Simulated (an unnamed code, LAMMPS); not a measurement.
# Amorphous Cd12Hg24S36 (72 atoms): cost and accuracy of settings, part 2 of 3

Aim: see how far forces, energy and pressure of amorphous Cd12Hg24S36 (72 atoms) move when the settings change, and what each change costs. A setting counts as converged where the r.m.s. difference of forces stays under 1 % of the r.m.s. force.

unnamed code; Kohn-Sham DFT, PBE, PAW (set soft_2, large core), plane waves.

The cell: 12 Cd, 24 Hg and 36 S. The quench rate of 300 K/ps is many orders above laboratory rates. The network of bonds at the start is that of the classical potential that made the cell. Only the Γ point is sampled, in a cell whose shortest periodic width is 12 Å. Spin–orbit coupling is left out.

So far. Step 4 (Small-core PAW): Forces differ from the reference by 0.67 meV/Å r.m.s., 0.18 % of their size.

## 5. Support functions low

The cell is solved in localised support functions.

This step: Kohn-Sham DFT, PBE, PAW (set soft_2, large core), localised support functions (low) (unnamed code).

Input file input.yaml:

```yaml
crystal:
  lattice:
    - [12.3485, 0.0, 0.0]
    - [0.0, 12.3485, 0.0]
    - [0.0, 0.0, 12.3485]
  atoms:
    [... the 72 atom lines of step 3 ...]
kpoints:
  mp_grid: { grid: [1, 1, 1] }
hamiltonian:
  xc: pbe
  pseudopotentials: { kind: paw, core: large }
scf:
  occupations: { method: gaussian, width: 0.05 }
  eigensolver: { kind: { support_functions: { accuracy: low } } }
  max_iter: 150
output:
  forces: true
  stress: true
  populations: true
  dos:
    method: { smearing: { sigma: 0.15 } }
    de: 0.1
    projected: { site_lists: { Cd: [Cd], Hg: [Hg], S: [S] } }
  eigenvalues: true
```

Run with:

```sh
dft run input.yaml --threads 4 --pin off --max-ram 8192MiB --backend cpu --events-out ev --progress --plain --runs-dir out
```

Numbers of over 12 decimals in the logs are rounded to 6 here.

What it wrote:

```text
Warning: scf.eigensolver.kind.support_functions: disabling space-group detection — the functions' gradient is summed over unrotated k-points, so no spatial operation reduces the k-mesh or symmetrises the density; time reversal is kept, so that k and −k are solved as one point where they differ and the mesh holds both, and exact exchange and, on two spinor components, a DFT+U term hold to it where the run has them: [...]
settings of this run that can trade accuracy for cost: scf.eigensolver.kind.support_functions; scf.eigensolver.kind.support_functions.accuracy: low [...]
[...]
Crystal: 72 atoms, lattice volume = 1882.967 Å³
Basis set: ecut = 420 eV, 36785 PW (Γ), exchange–correlation on 180×180×180 points (8 copies of the dense FFT grid, shifted against one another)
Bands: 447, of which v1, the nominal top of the filled ones, is band 372 counted from 1 (371 counted from 0)
Symmetry: 1 space group operations
k-points: 1
[...]
SCF iter   1: F=—  HF=-395693.559020 eV  |F-HF|=—  |Δ(HF+E_count)|=         —  Δρ=4.69e-2  dr2=1.61e2  ethr=1.00e-1
[...]
SCF iter  12: F=—  HF=-395730.298140 eV  |F-HF|=—  |Δ(HF+E_count)|=   1.35e-2  Δρ=4.06e-5  dr2=5.50e-5  ethr=2.20e-8  κ⁻¹=7.0e-6(r=7)
SCF iter  13: F=-395730.303096 eV  HF=-395730.303088 eV  |F-HF|=8.00e-6  |Δ(HF+E_count)|=   4.95e-3  Δρ=1.54e-5  dr2=1.36e-5  ethr=7.39e-9
SCF 1 converged in 13 iterations: F = -395730.390873 eV  dr2 = 1.36e-5
[...]
output.dos: on the support functions the solved levels are converged up to 4.087 eV from the Fermi level, so that the curves end at 3.228 eV, below the run's highest bands: a larger scf.n_extra_bands or scf.max_iter (beside forces or a stress its default or more) can extend them
SCF converged after 13 iterations
Stability not checked: this state was not tested for a lower state beside it, because the mixer in use, unlike msr1, does not test its closes by its own steps (another_mixer; see scf.mixing.algorithm and scf.lower_state_search)
Free energy (F): -395730.390873 eV
[...]
Internal energy: -395730.346843 eV  (E = F + TS)
E sigma→0 (E₀):  -395730.368858 eV
Entropy (-TS):   -0.044030 eV (-0.612 meV/atom)
Fermi energy:    6.602374 eV
[...]
Σ components = -395730.390873   (vs F -395730.390873, Δ=0.00e0)
--- Forces (eV/Å), atoms counted from 1 ---
  atom   1  Cd     0.04371773     0.24104694    -0.14713914
  atom   2  Cd    -0.46920714     1.21820509     0.01431195
  atom   3  Cd     0.02508460    -0.08055732     0.22967124
  atom   4  Cd     0.07839825     0.00338560     0.08561788
[...]
atom  72  S      0.23785087     0.11718993     0.40665642
  max |Σ_I F_I| component: 7.28e-3 eV/Å
--- Stress (GPa, compression-positive) ---
       -0.440661      -0.388851      -0.150219
       -0.388851      -0.581542      -0.057188
       -0.150219      -0.057188      -0.648389
  P = ⅓ Tr σ = -0.5569 GPa (-5.569 kbar)
--- Band table (eV) ---
[...]
--- Löwdin populations: 72 sites ---
  site symbol       q [e]
     0     Cd     18.9252
     1     Cd     18.8720
     2     Cd     18.7543
[...]
71      S      6.5906
  spilling = 0.009535 (of n_electrons = 744.000000)
[...]
```

Elapsed: 2.6 min, on 4 threads of Arm Neoverse V2, shared host; peak memory 3.4 GiB.

The program notes that the band table was not solved further than the SCF left it and it switched symmetry off.

Keys that differ from the reference: support_functions.accuracy = "low" and scf.max_iter = 150.

Forces differ from the reference by 1.0 meV/Å r.m.s., 0.27 % of their size, well within a tolerance of 1 %; the energy by -1.3 meV/atom. It took 2.6 min and 13 cycles; the reference's time can't be set against it, since the two runs asked for unlike analyses.

## 6. Cutoff 600 eV

The basis is enlarged, to see how much basis error the reference still holds. It goes from 420 to 600 eV.

This step: Kohn-Sham DFT, PBE, PAW (set soft_2, large core), plane waves (unnamed code).

Edit input.yaml of step 5 so:

```diff
@@ -14,4 +14,2 @@
   occupations: { method: gaussian, width: 0.05 }
-  eigensolver: { kind: { support_functions: { accuracy: low } } }
-  max_iter: 150
 output:
@@ -25 +23,3 @@
   eigenvalues: true
+basis:
+  ecutwfc: "600 eV"
```

What it wrote:

```text
[...]
Crystal: 72 atoms, lattice volume = 1882.967 Å³
Basis set: ecut = 600 eV, 62741 PW (Γ), exchange–correlation on 200×200×200 points (8 copies of the dense FFT grid, shifted against one another)
Bands: 447, of which v1, the nominal top of the filled ones, is band 372 counted from 1 (371 counted from 0)
Symmetry: 1 space group operations
[...]
k-points: 1
[...]
SCF iter   1: F=—  HF=-395753.627547 eV  |F-HF|=—  |Δ(HF+E_count)|=         —  Δρ=4.10e-2  dr2=1.95e2  ethr=3.10e-3  ⟨swp⟩=6.0  Hψ=1627  notcnv=0  defer=41
[...]
SCF iter  15: F=—  HF=-395730.371922 eV  |F-HF|=—  |Δ(HF+E_count)|=   4.11e-8  Δρ=1.42e-6  dr2=1.11e-7  ethr=5.45e-11  ⟨swp⟩=2.0  Hψ=492  notcnv=0  defer=61
SCF iter  16: F=-395730.371922 eV  HF=-395730.371922 eV  |F-HF|=2.30e-8  |Δ(HF+E_count)|=   8.50e-9  Δρ=6.90e-7  dr2=2.71e-8  ethr=1.34e-11  ⟨swp⟩=12.0  Hψ=2321  notcnv=0
SCF 1 converged in 16 iterations: F = -395730.371922 eV  dr2 = 2.71e-8
[...]
SCF converged after 16 iterations
Free energy (F): -395730.371922 eV
[...]
Internal energy: -395730.327455 eV  (E = F + TS)
E sigma→0 (E₀):  -395730.349689 eV
Entropy (-TS):   -0.044467 eV (-0.618 meV/atom)
Fermi energy:    6.601580 eV
[...]
Σ components = -395730.371922   (vs F -395730.371922, Δ=0.00e0)
--- Forces (eV/Å), atoms counted from 1 ---
  atom   1  Cd     0.04288788     0.24063645    -0.14751687
  atom   2  Cd    -0.46929373     1.21952262     0.01298612
  atom   3  Cd     0.02448837    -0.08177832     0.23042430
  atom   4  Cd     0.07816564     0.00207132     0.08606722
[...]
atom  72  S      0.23756268     0.11636880     0.40613451
  max |Σ_I F_I| component: 5.34e-5 eV/Å
--- Stress (GPa, compression-positive) ---
       -0.451840      -0.389729      -0.149944
       -0.389729      -0.593254      -0.057902
       -0.149944      -0.057902      -0.660915
  P = ⅓ Tr σ = -0.5687 GPa (-5.687 kbar)
--- Band table (eV) ---
[...]
--- Löwdin populations: 72 sites ---
  site symbol       q [e]
     0     Cd     18.9252
     1     Cd     18.8720
     2     Cd     18.7544
[...]
71      S      6.5905
  spilling = 0.009547 (of n_electrons = 744.000000)
```

It took 63 s on 4 threads; peak memory 4 GiB.

Forces differ from the reference by 0.24 meV/Å r.m.s., 0.063 % of their size, well within a tolerance of 1 %; the energy by -1.1 meV/atom.

## 7. Functional r2SCAN (small core, 500 eV)

The meta-GGA r2SCAN uses the kinetic energy density as well as the density and its gradient. Besides, the potentials change from large to small cores and the cutoff goes from 420 to 500 eV.

This step: Kohn-Sham DFT, r2SCAN, PAW (set soft_2), plane waves (unnamed code).

input.yaml, the sections that differ from step 6:

```yaml
hamiltonian:
  xc: r2scan
output:
  forces: true
  stress: true
  populations: intrinsic
  dos:
    method: { smearing: { sigma: 0.1 } }
    de: 0.1
    projected: { site_lists: { Cd: [Cd], Hg: [Hg], S: [S] } }
  eigenvalues: true
# crystal, kpoints, scf: as in step 6
# basis: removed
```

What it wrote:

```text
[...]
Crystal: 72 atoms, lattice volume = 1882.967 Å³
Basis set: ecut = 500 eV, 47833 PW (Γ), exchange–correlation on 384×384×384 points (64 copies of the dense FFT grid, shifted against one another)
Bands: 562, of which v1, the nominal top of the filled ones, is band 468 counted from 1 (467 counted from 0)
Symmetry: 1 space group operations
[...]
k-points: 1
[...]
SCF iter   1: F=—  HF=-463688.879214 eV  |F-HF|=—  |Δ(HF+E_count)|=         —  Δρ=8.98e-3  dr2=2.36e0  dr2_τ=5.97e-1  ethr=1.77e-3  ⟨swp⟩=6.0  Hψ=1994  notcnv=0  defer=21
[...]
SCF iter  12: F=—  HF=-463688.857000 eV  |F-HF|=—  |Δ(HF+E_count)|=   3.91e-8  Δρ=1.48e-6  dr2=1.02e-7  dr2_τ=1.65e-9  ethr=4.90e-11  ⟨swp⟩=2.0  Hψ=695  notcnv=0  defer=85
SCF iter  13: F=-463688.857000 eV  HF=-463688.857000 eV  |F-HF|=1.87e-8  |Δ(HF+E_count)|=   5.47e-9  Δρ=7.04e-7  dr2=2.41e-8  dr2_τ=4.26e-10  ethr=1.07e-11  ⟨swp⟩=10.0  Hψ=2421  notcnv=0
SCF 1 converged in 13 iterations: F = -463688.857000 eV  dr2 = 2.41e-8
[...]
SCF converged after 13 iterations
Free energy (F): -463688.857000 eV
[...]
Internal energy: -463688.820396 eV  (E = F + TS)
E sigma→0 (E₀):  -463688.838698 eV
Entropy (-TS):   -0.036604 eV (-0.508 meV/atom)
Fermi energy:    7.432319 eV
[...]
Σ components = -463688.857000   (vs F -463688.857000, Δ=0.00e0)
--- Forces (eV/Å), atoms counted from 1 ---
  atom   1  Cd     0.07423961     0.26514148    -0.14850947
  atom   2  Cd    -0.47103105     1.17414094     0.00440065
  atom   3  Cd     0.02031049    -0.08708024     0.25091401
  atom   4  Cd     0.09104203     0.02377409     0.06207214
[...]
atom  72  S      0.42654876     0.21570375     0.54298824
  max |Σ_I F_I| component: 5.43e-5 eV/Å
--- Stress (GPa, compression-positive) ---
       -1.935919      -0.399691      -0.164447
       -0.399691      -2.068363      -0.122664
       -0.164447      -0.122664      -2.148928
  P = ⅓ Tr σ = -2.0511 GPa (-20.511 kbar)
--- Band table (eV) ---
[...]
--- intrinsic populations: 72 sites ---
  site symbol       q [e]
     0     Cd     18.9289
     1     Cd     18.8585
     2     Cd     18.7387
[...]
71      S      6.7420
  spilling = -0.000000 (of n_electrons = 936.000000)
```

Wall time 98 s (4 threads); peak memory 5.9 GiB; 6.4 min of CPU time.

Keys that differ from the reference: hamiltonian.pseudopotentials.core removed, hamiltonian.pseudopotentials.kind removed and hamiltonian.xc = "r2scan".

Forces differ from the reference by 80 meV/Å r.m.s., 21 % of their size; the pressure by -1.5 GPa. It took 98 s and 13 cycles; the reference's time can't be set against it, since the two runs asked for unlike analyses.

## 8. Cutoff 300 eV

The basis is cut, and this run measures the price in accuracy. It goes from 420 to 300 eV.

This step: Kohn-Sham DFT, PBE, PAW (set soft_2, large core), plane waves (unnamed code).

Edit input.yaml of step 7 so:

```diff
@@ -10,3 +10,4 @@
 hamiltonian:
-  xc: r2scan
+  xc: pbe
+  pseudopotentials: { kind: paw, core: large }
 scf:
@@ -16,3 +17,3 @@
   stress: true
-  populations: intrinsic
+  populations: true
   dos:
@@ -22 +23,3 @@
   eigenvalues: true
+basis:
+  ecutwfc: "300 eV"
```

What it wrote:

```text
Warning: basis.ecutwfc = 300 eV is below the records' recommended 420 eV, and the density's cutoff is lower with it unless basis.ecutrho_ratio is high enough to keep the records' density cutoff: compare with a run at a higher cutoff
[...]
Crystal: 72 atoms, lattice volume = 1882.967 Å³
Basis set: ecut = 300 eV, 22143 PW (Γ), exchange–correlation on 144×144×144 points (8 copies of the dense FFT grid, shifted against one another)
Bands: 447, of which v1, the nominal top of the filled ones, is band 372 counted from 1 (371 counted from 0)
Symmetry: 1 space group operations
[...]
k-points: 1
[...]
SCF iter   1: F=—  HF=-395749.857798 eV  |F-HF|=—  |Δ(HF+E_count)|=         —  Δρ=3.98e-2  dr2=1.93e2  ethr=3.10e-3  ⟨swp⟩=6.0  Hψ=1730  notcnv=0  defer=14
[...]
SCF iter  16: F=-395726.977616 eV  HF=-395726.977616 eV  |F-HF|=1.82e-8  |Δ(HF+E_count)|=   9.14e-9  Δρ=6.54e-7  dr2=2.21e-8  ethr=1.34e-11  ⟨swp⟩=11.0  Hψ=1970  notcnv=0
SCF 1 converged in 16 iterations: F = -395726.977616 eV  dr2 = 2.21e-8
[...]
SCF converged after 16 iterations
Free energy (F): -395726.977616 eV
[...]
Internal energy: -395726.933146 eV  (E = F + TS)
E sigma→0 (E₀):  -395726.955381 eV
Entropy (-TS):   -0.044470 eV (-0.618 meV/atom)
Fermi energy:    6.603072 eV
[...]
--- Forces (eV/Å), atoms counted from 1 ---
  atom   1  Cd     0.05057817     0.24278117    -0.15423203
  atom   2  Cd    -0.46695409     1.23081033     0.01850695
  atom   3  Cd     0.02434692    -0.08074892     0.22816760
  atom   4  Cd     0.07785211     0.00804854     0.08708587
  atom   5  Cd    -1.07853612    -0.27353977    -0.29141199
  atom   6  Cd     0.16625601     0.21441441    -0.10324795
  atom   7  Cd     0.04911558     0.16902156    -0.03837823
  atom   8  Cd    -0.03983564     0.03843943     0.40581288
  atom   9  Cd    -0.12303694    -0.03792188     0.22113081
  atom  10  Cd    -0.10489688     0.54092624    -0.11966021
  atom  11  Cd     0.21069789    -0.15607268    -0.05387721
  atom  12  Cd    -0.30034215    -0.12238509     0.35255846
  atom  13  Hg     0.10103788     0.30440572     0.11335020
  atom  14  Hg     0.63090950     0.12436167     0.46308398
[...]
atom  71  S      0.59132446     0.46050444    -0.08457448
  atom  72  S      0.23373975     0.11926541     0.40571174
  max |Σ_I F_I| component: 6.87e-5 eV/Å
--- Stress (GPa, compression-positive) ---
       -0.417806      -0.391358      -0.148134
       -0.391358      -0.559428      -0.056014
       -0.148134      -0.056014      -0.624285
  P = ⅓ Tr σ = -0.5338 GPa (-5.338 kbar)
--- Band table (eV) ---
[...]
--- Löwdin populations: 72 sites ---
  site symbol       q [e]
     0     Cd     18.9252
     1     Cd     18.8720
     2     Cd     18.7543
[...]
71      S      6.5911
  spilling = 0.009524 (of n_electrons = 744.000000)
```

Elapsed: 26 s, on 4 threads; peak memory 1.7 GiB; 99 s of CPU time.

The program notes that the cutoff lies under the one recommended for these potentials.

Forces differ from the reference by 3.9 meV/Å r.m.s., 1.0 % of their size, over a tolerance of 1 %; the energy by +46 meV/atom and the pressure by +0.033 GPa. The setting is coarser than the default on purpose.

## 9. Functional BLYP

BLYP pairs Becke exchange with LYP correlation, a common choice for molecules and liquids; it tends to underbind solids.

This step: Kohn-Sham DFT, BLYP, PAW (set soft_2, large core), plane waves (unnamed code).

Edit input.yaml of step 8 so:

```diff
@@ -10,3 +10,3 @@
 hamiltonian:
-  xc: pbe
+  xc: blyp
   pseudopotentials: { kind: paw, core: large }
@@ -23,3 +23 @@
   eigenvalues: true
-basis:
-  ecutwfc: "300 eV"
```

What it wrote:

```text
[...]
Crystal: 72 atoms, lattice volume = 1882.967 Å³
Basis set: ecut = 420 eV, 36785 PW (Γ), exchange–correlation on 180×180×180 points (8 copies of the dense FFT grid, shifted against one another)
Bands: 447, of which v1, the nominal top of the filled ones, is band 372 counted from 1 (371 counted from 0)
Symmetry: 1 space group operations
[...]
k-points: 1
[...]
SCF iter   1: F=—  HF=-396764.703388 eV  |F-HF|=—  |Δ(HF+E_count)|=         —  Δρ=4.06e-2  dr2=1.94e2  ethr=3.10e-3  ⟨swp⟩=6.0  Hψ=1761  notcnv=0  defer=20
[...]
SCF iter  16: F=—  HF=-396740.776140 eV  |F-HF|=—  |Δ(HF+E_count)|=   5.32e-8  Δρ=2.55e-6  dr2=3.57e-7  ethr=1.31e-10  ⟨swp⟩=3.0  Hψ=686  notcnv=0  defer=62
SCF iter  17: F=-396740.776140 eV  HF=-396740.776140 eV  |F-HF|=4.76e-8  |Δ(HF+E_count)|=   2.40e-8  Δρ=1.09e-6  dr2=5.53e-8  ethr=1.34e-11  ⟨swp⟩=19.0  Hψ=3261  notcnv=0
SCF 1 converged in 17 iterations: F = -396740.776140 eV  dr2 = 5.53e-8
[...]
SCF converged after 17 iterations
Free energy (F): -396740.776140 eV
[...]
Internal energy: -396740.731817 eV  (E = F + TS)
E sigma→0 (E₀):  -396740.753979 eV
Entropy (-TS):   -0.044322 eV (-0.616 meV/atom)
Fermi energy:    6.955884 eV
[...]
Σ components = -396740.776140   (vs F -396740.776140, Δ=0.00e0)
--- Forces (eV/Å), atoms counted from 1 ---
  atom   1  Cd     0.15188595     0.21408297    -0.22317339
  atom   2  Cd    -0.47725269     1.26579362     0.00688127
  atom   3  Cd     0.01710564    -0.09552408     0.21411472
  atom   4  Cd     0.03561382    -0.03193875     0.12319285
[...]
atom  72  S      0.06300226     0.05320973     0.32471754
  max |Σ_I F_I| component: 1.06e-4 eV/Å
--- Stress (GPa, compression-positive) ---
        3.170594      -0.395694      -0.115291
       -0.395694       3.019043      -0.087600
       -0.115291      -0.087600       2.937296
  P = ⅓ Tr σ = 3.0423 GPa (30.423 kbar)
--- Band table (eV) ---
[...]
--- Löwdin populations: 72 sites ---
  site symbol       q [e]
     0     Cd     18.9340
     1     Cd     18.8811
     2     Cd     18.7624
[...]
71      S      6.5866
  spilling = 0.009045 (of n_electrons = 744.000000)
```

The job ended after 70 s (4 threads; peak memory 2.6 GiB).

Forces differ from the reference by 79 meV/Å r.m.s., 21 % of their size; the pressure by +3.6 GPa. It took 70 s and 17 cycles; the reference's time can't be set against it, since the two runs asked for unlike analyses.

## 10. Dispersion D3(BJ)

Semilocal functionals miss long-range dispersion, so a term for it is added. Such a term doesn't depend on the density, so the levels stay.

This step: Kohn-Sham DFT, PBE+D3(BJ), PAW (set soft_2, large core), plane waves (unnamed code).

Edit input.yaml of step 9 so:

```diff
@@ -10,4 +10,5 @@
 hamiltonian:
-  xc: blyp
+  xc: pbe
   pseudopotentials: { kind: paw, core: large }
+  dispersion: d3bj
 scf:
@@ -19,3 +20,3 @@
   dos:
-    method: { smearing: { sigma: 0.1 } }
+    method: { smearing: { sigma: 0.15 } }
     de: 0.1
```

What it wrote:

```text
[...]
Crystal: 72 atoms, lattice volume = 1882.967 Å³
Basis set: ecut = 420 eV, 36785 PW (Γ), exchange–correlation on 180×180×180 points (8 copies of the dense FFT grid, shifted against one another)
Bands: 447, of which v1, the nominal top of the filled ones, is band 372 counted from 1 (371 counted from 0)
Symmetry: 1 space group operations
[...]
k-points: 1
[...]
SCF iter   1: F=—  HF=-395775.364695 eV  |F-HF|=—  |Δ(HF+E_count)|=         —  Δρ=4.10e-2  dr2=1.94e2  ethr=3.10e-3  ⟨swp⟩=6.0  Hψ=1741  notcnv=0  defer=20
[...]
SCF iter  15: F=—  HF=-395752.106997 eV  |F-HF|=—  |Δ(HF+E_count)|=   3.86e-8  Δρ=1.40e-6  dr2=1.06e-7  ethr=1.34e-11  ⟨swp⟩=11.0  Hψ=2127  notcnv=0
SCF iter  16: F=-395752.106997 eV  HF=-395752.106997 eV  |F-HF|=2.28e-8  |Δ(HF+E_count)|=   8.50e-9  Δρ=6.68e-7  dr2=2.63e-8  ethr=1.34e-11  ⟨swp⟩=3.0  Hψ=1141  notcnv=0
SCF 1 converged in 16 iterations: F = -395752.106997 eV  dr2 = 2.63e-8
[...]
SCF converged after 16 iterations
Free energy (F): -395752.106997 eV
[...]
Internal energy: -395752.062527 eV  (E = F + TS)
E sigma→0 (E₀):  -395752.084762 eV
Entropy (-TS):   -0.044469 eV (-0.618 meV/atom)
Fermi energy:    6.601711 eV
[...]
Σ components = -395752.106997   (vs F -395752.106997, Δ=0.00e0)
--- Forces (eV/Å), atoms counted from 1 ---
  atom   1  Cd     0.03625101     0.23805364    -0.15321829
  atom   2  Cd    -0.46431702     1.20725170     0.02231657
  atom   3  Cd     0.03130723    -0.08064101     0.24115522
  atom   4  Cd     0.08703027     0.00421362     0.07425495
[...]
atom  72  S      0.23635205     0.11964320     0.40838609
  max |Σ_I F_I| component: 5.43e-5 eV/Å
--- Stress (GPa, compression-positive) ---
       -2.435921      -0.387148      -0.150676
       -0.387148      -2.559742      -0.065474
       -0.150676      -0.065474      -2.643360
  P = ⅓ Tr σ = -2.5463 GPa (-25.463 kbar)
--- Band table (eV) ---
[...]
--- Löwdin populations: 72 sites ---
  site symbol       q [e]
     0     Cd     18.9253
     1     Cd     18.8720
     2     Cd     18.7544
[...]
71      S      6.5905
  spilling = 0.009547 (of n_electrons = 744.000000)
```

Run time: 41 s. Hardware: 4 threads; peak memory 2.7 GiB.

Forces differ from the reference by 8.6 meV/Å r.m.s., 2.3 % of their size; the pressure by -2.0 GPa.

(Part 2 of 3 ends here.)

[Logs are printed without paths, hosts, clocks, repeated set-up lines and the standing remarks that a program may print on its own settings, such as how far it seeks lower states.]

[Hosts, paths, dates, database ids (printed as entryN), source tags and the programs' standing remarks are cut or masked in the printed files.]
